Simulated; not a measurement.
# I(V) of Ir(100) / 5.25 Å vacuum / Ir(100), part 2 of 2

Aim: the current through Ir(100) / 5.25 Å vacuum / Ir(100) against voltage, with the density solved under bias.

unnamed code; plane-wave DFT, PBE, PAW files; density and current solved under bias between two reservoirs (Landauer), atoms on ideal sites; PAW set soft_1.

So far: Starting point; Under bias.

## (2) Under bias (continued)

ELF in the ca plane at fractional y = 0.000, with atoms of Ir within 0.2 Å of it. It is the smooth field of the valence electrons, not physical close to the nuclei.

Ten even steps from '0' (0.00) to '9' (0.60), each cell a mean:
```
97432346988954323489898432246988974310000000
75444444688644444457875443345689753210000000
44555554455445555545554555444456544210000000
55555555555555555555555555544456664310000000
44555554455445555544544555544445554210000000
64444444577544444446764444444578643210000000
86433345899854334479996433345899964310000000
98432347978963223589798432246987984321000000
```
Columns run along c (16.0 Å, from fractional 0.72 to 0.97 of the cell), rows up along a (2.7 Å). Atoms in or near the plane, at fractional coordinates: Ir at (0.78, 0.00), Ir at (0.83, 0.00), Ir at (0.89, 0.00).

Electrostatic potential energy in the ca plane at fractional y = 0.000, with atoms of Ir within 0.2 Å of it. With pseudopotentials it is smooth inside the atoms' cores, unlike the true potential.

Ten even steps from '0' (-55 eV) to '9' (24 eV), each cell a mean:
```
15899986200279999840004899997200269999999999
47899997422589999863236899998522489999999999
78999998766899999987678999999876899999999999
99998999988999989998889998999988999999999999
89999999888899999988889999999888899999999999
58999998644689999975457999998644689999999999
26899997200379999851015899997310379999999999
04899985100269999830004899996100169999999999
```
Columns run along c (16.0 Å, from fractional 0.72 to 0.97 of the cell; values clipped at the 3rd and 97th percentile), rows up along a (2.7 Å). Atoms in or near the plane, at fractional coordinates: Ir at (0.78, 0.00), Ir at (0.83, 0.00), Ir at (0.89, 0.00).

The biased cycles converged, and the potential of a lead differs from one period to the next by at most 28 meV, within some hundredths of an eV as wanted.

By hand: at 2 V the transmission averages 0.0436 per spin between −V/2 and V/2, so I ≈ G0 T V = 7.748×10⁻⁵ S × 0.0436 × 2 V = 6.8e-6 A, against 6.7e-6 A from the program's sum.

## (3) Differences of the sweep

This step: plane-wave DFT, PBE, PAW files; density and current solved under bias between two reservoirs (Landauer), differences of the sweep; PAW set soft_1.

Table of dI/dV by differences by bias:

```
bias (V)  dI/dV by differences (G0 a cell)
   0.150                            0.0579
   0.450                            0.0576
   0.800                            0.0498
   1.250                            0.0335
   1.750                            0.0299
```

## (4) The same junction, with changed settings

A repeat with other settings, which the program refuses.

This step: plane-wave DFT, PBE, PAW files; density and current solved under bias between two reservoirs (Landauer), atoms on ideal sites; changed: scf.convergence.dr2_threshold = 1e-11, hamiltonian.hubbard = {"sites": [{"species": "Ir", "l": "d", "u_eff": 4.0}], "double_counting": "amf"}.

The input, input.yaml:

```yaml
crystal:
  lattice:
    - [2.7148657757, 0.0, 0.0]
    - [0.0, 2.7148657757, 0.0]
    - [0.0, 0.0, 65.3228]
  atoms:
    - { symbol: Ir, position: [0.0, 0.0, 0.107160134] }
    - { symbol: Ir, position: [0.5, 0.5, 0.1365480353] }
    - { symbol: Ir, position: [0.0, 0.0, 0.1659359366] }
    - { symbol: Ir, position: [0.5, 0.5, 0.1953238379] }
    - { symbol: Ir, position: [0.0, 0.0, 0.2247117392] }
    - { symbol: Ir, position: [0.5, 0.5, 0.2540996406] }
    - { symbol: Ir, position: [0.0, 0.0, 0.2834875419] }
    - { symbol: Ir, position: [0.5, 0.5, 0.3128754432] }
    - { symbol: Ir, position: [0.0, 0.0, 0.3422633445] }
    - { symbol: Ir, position: [0.5, 0.5, 0.3716512458] }
    - { symbol: Ir, position: [0.0, 0.0, 0.4010391471] }
    - { symbol: Ir, position: [0.5, 0.5, 0.4304270484] }
    - { symbol: Ir, position: [0.0, 0.0, 0.4598149498] }
    - { symbol: Ir, position: [0.0, 0.0, 0.5401850502] }
    - { symbol: Ir, position: [0.5, 0.5, 0.5695729516] }
    - { symbol: Ir, position: [0.0, 0.0, 0.5989608529] }
    - { symbol: Ir, position: [0.5, 0.5, 0.6283487542] }
    - { symbol: Ir, position: [0.0, 0.0, 0.6577366555] }
    - { symbol: Ir, position: [0.5, 0.5, 0.6871245568] }
    - { symbol: Ir, position: [0.0, 0.0, 0.7165124581] }
    - { symbol: Ir, position: [0.5, 0.5, 0.7459003594] }
    - { symbol: Ir, position: [0.0, 0.0, 0.7752882608] }
    - { symbol: Ir, position: [0.5, 0.5, 0.8046761621] }
    - { symbol: Ir, position: [0.0, 0.0, 0.8340640634] }
    - { symbol: Ir, position: [0.5, 0.5, 0.8634519647] }
    - { symbol: Ir, position: [0.0, 0.0, 0.892839866] }
kpoints:
  mp_grid: { grid: [7, 7, 1] }
hamiltonian:
  xc: pbe
  hubbard: { sites: [{ species: Ir, l: d, u_eff: 4.0 }], double_counting: amf }
  pseudopotentials: { kind: paw, paw: { folder: soft_1 } }
scf:
  occupations: { method: fermi_dirac, width: 0.1 }
  max_iter: 80
  convergence: { dr2_threshold: 1.0e-11 }
output:
  current_voltage:
    leads: [[5, 7], [18, 20]]
    bias: [0.3, 0.6, 1.0, 1.5, 2.0]
    kmesh: [16, 16]
    de: 0.036
    electrode_ends: [12, 13]
  write_potential: true
  write_density: true
  volumetric_format: npy
```

On the command line:

```bash
$ dft run input.yaml --threads 4 --pin off --max-ram 15360MiB --backend cpu --events-out ev --progress --plain --runs-dir out
```

Numbers of over 12 decimals in the logs are rounded to 6 here.

Output:

```text
Error: output.current_voltage with hamiltonian.hubbard — under bias the Hubbard occupations are kept to the symmetry of the cell at no bias, whose operations and time reversal a current can break; remove hamiltonian.hubbard, or drop output.current_voltage
```

The job ended after 0.03 s (4 threads of Intel Xeon Platinum 8488C (Sapphire Rapids), shared host; peak memory 0.043 GiB).

The input was rejected at the start.

The program's message: “Error: output.current_voltage with hamiltonian.hubbard — under bias the Hubbard occupations are kept to the symmetry of the cell at no bias, whose operations and time reversal a current can break; rem …”

## (5) Outcome

| Item | Value |
| --- | --- |
| conductance at 0 V | 6.7e13 S/m² |
| current density at 0.3 V | 1.83e13 A/m² |
| current density at 0.6 V | 3.64e13 A/m² |
| current density at 1 V | 5.74e13 A/m² |
| current density at 1.5 V | 7.50e13 A/m² |
| current density at 2 V | 9.07e13 A/m² |
| voltage drop at 2 V | 1.95 V |

What this shows: The junction passes 9.1e13 A/m² at 2 V and has a conductance of 6.7e13 S/m² at 0 V. With 0.063 G0 per surface cell the junction lies between tunnelling and contact. 97.4 % of the bias falls between the cuts in the two leads at 2 V, the rest at the reservoirs. I/V changes by a factor of 0.74 from 0.3 to 2 V: the curve is sublinear. It stays within a tenth of its first value up to 1 V. At such a bias the atoms are still frozen at their places and the functional is that of the ground state; both are approximations. On every other k-point the current differs by up to 18 % (at 0.3 V), so the mesh isn't converged. Spin-orbit coupling is left out, which matters for Ir.

[Logs are printed without paths, hosts, clocks, repeated set-up lines and the standing remarks that a program may print on its own settings, such as how far it seeks lower states.]

[Hosts, paths, dates, database ids (printed as entryN), source tags and the programs' standing remarks are cut or masked in the printed files.]
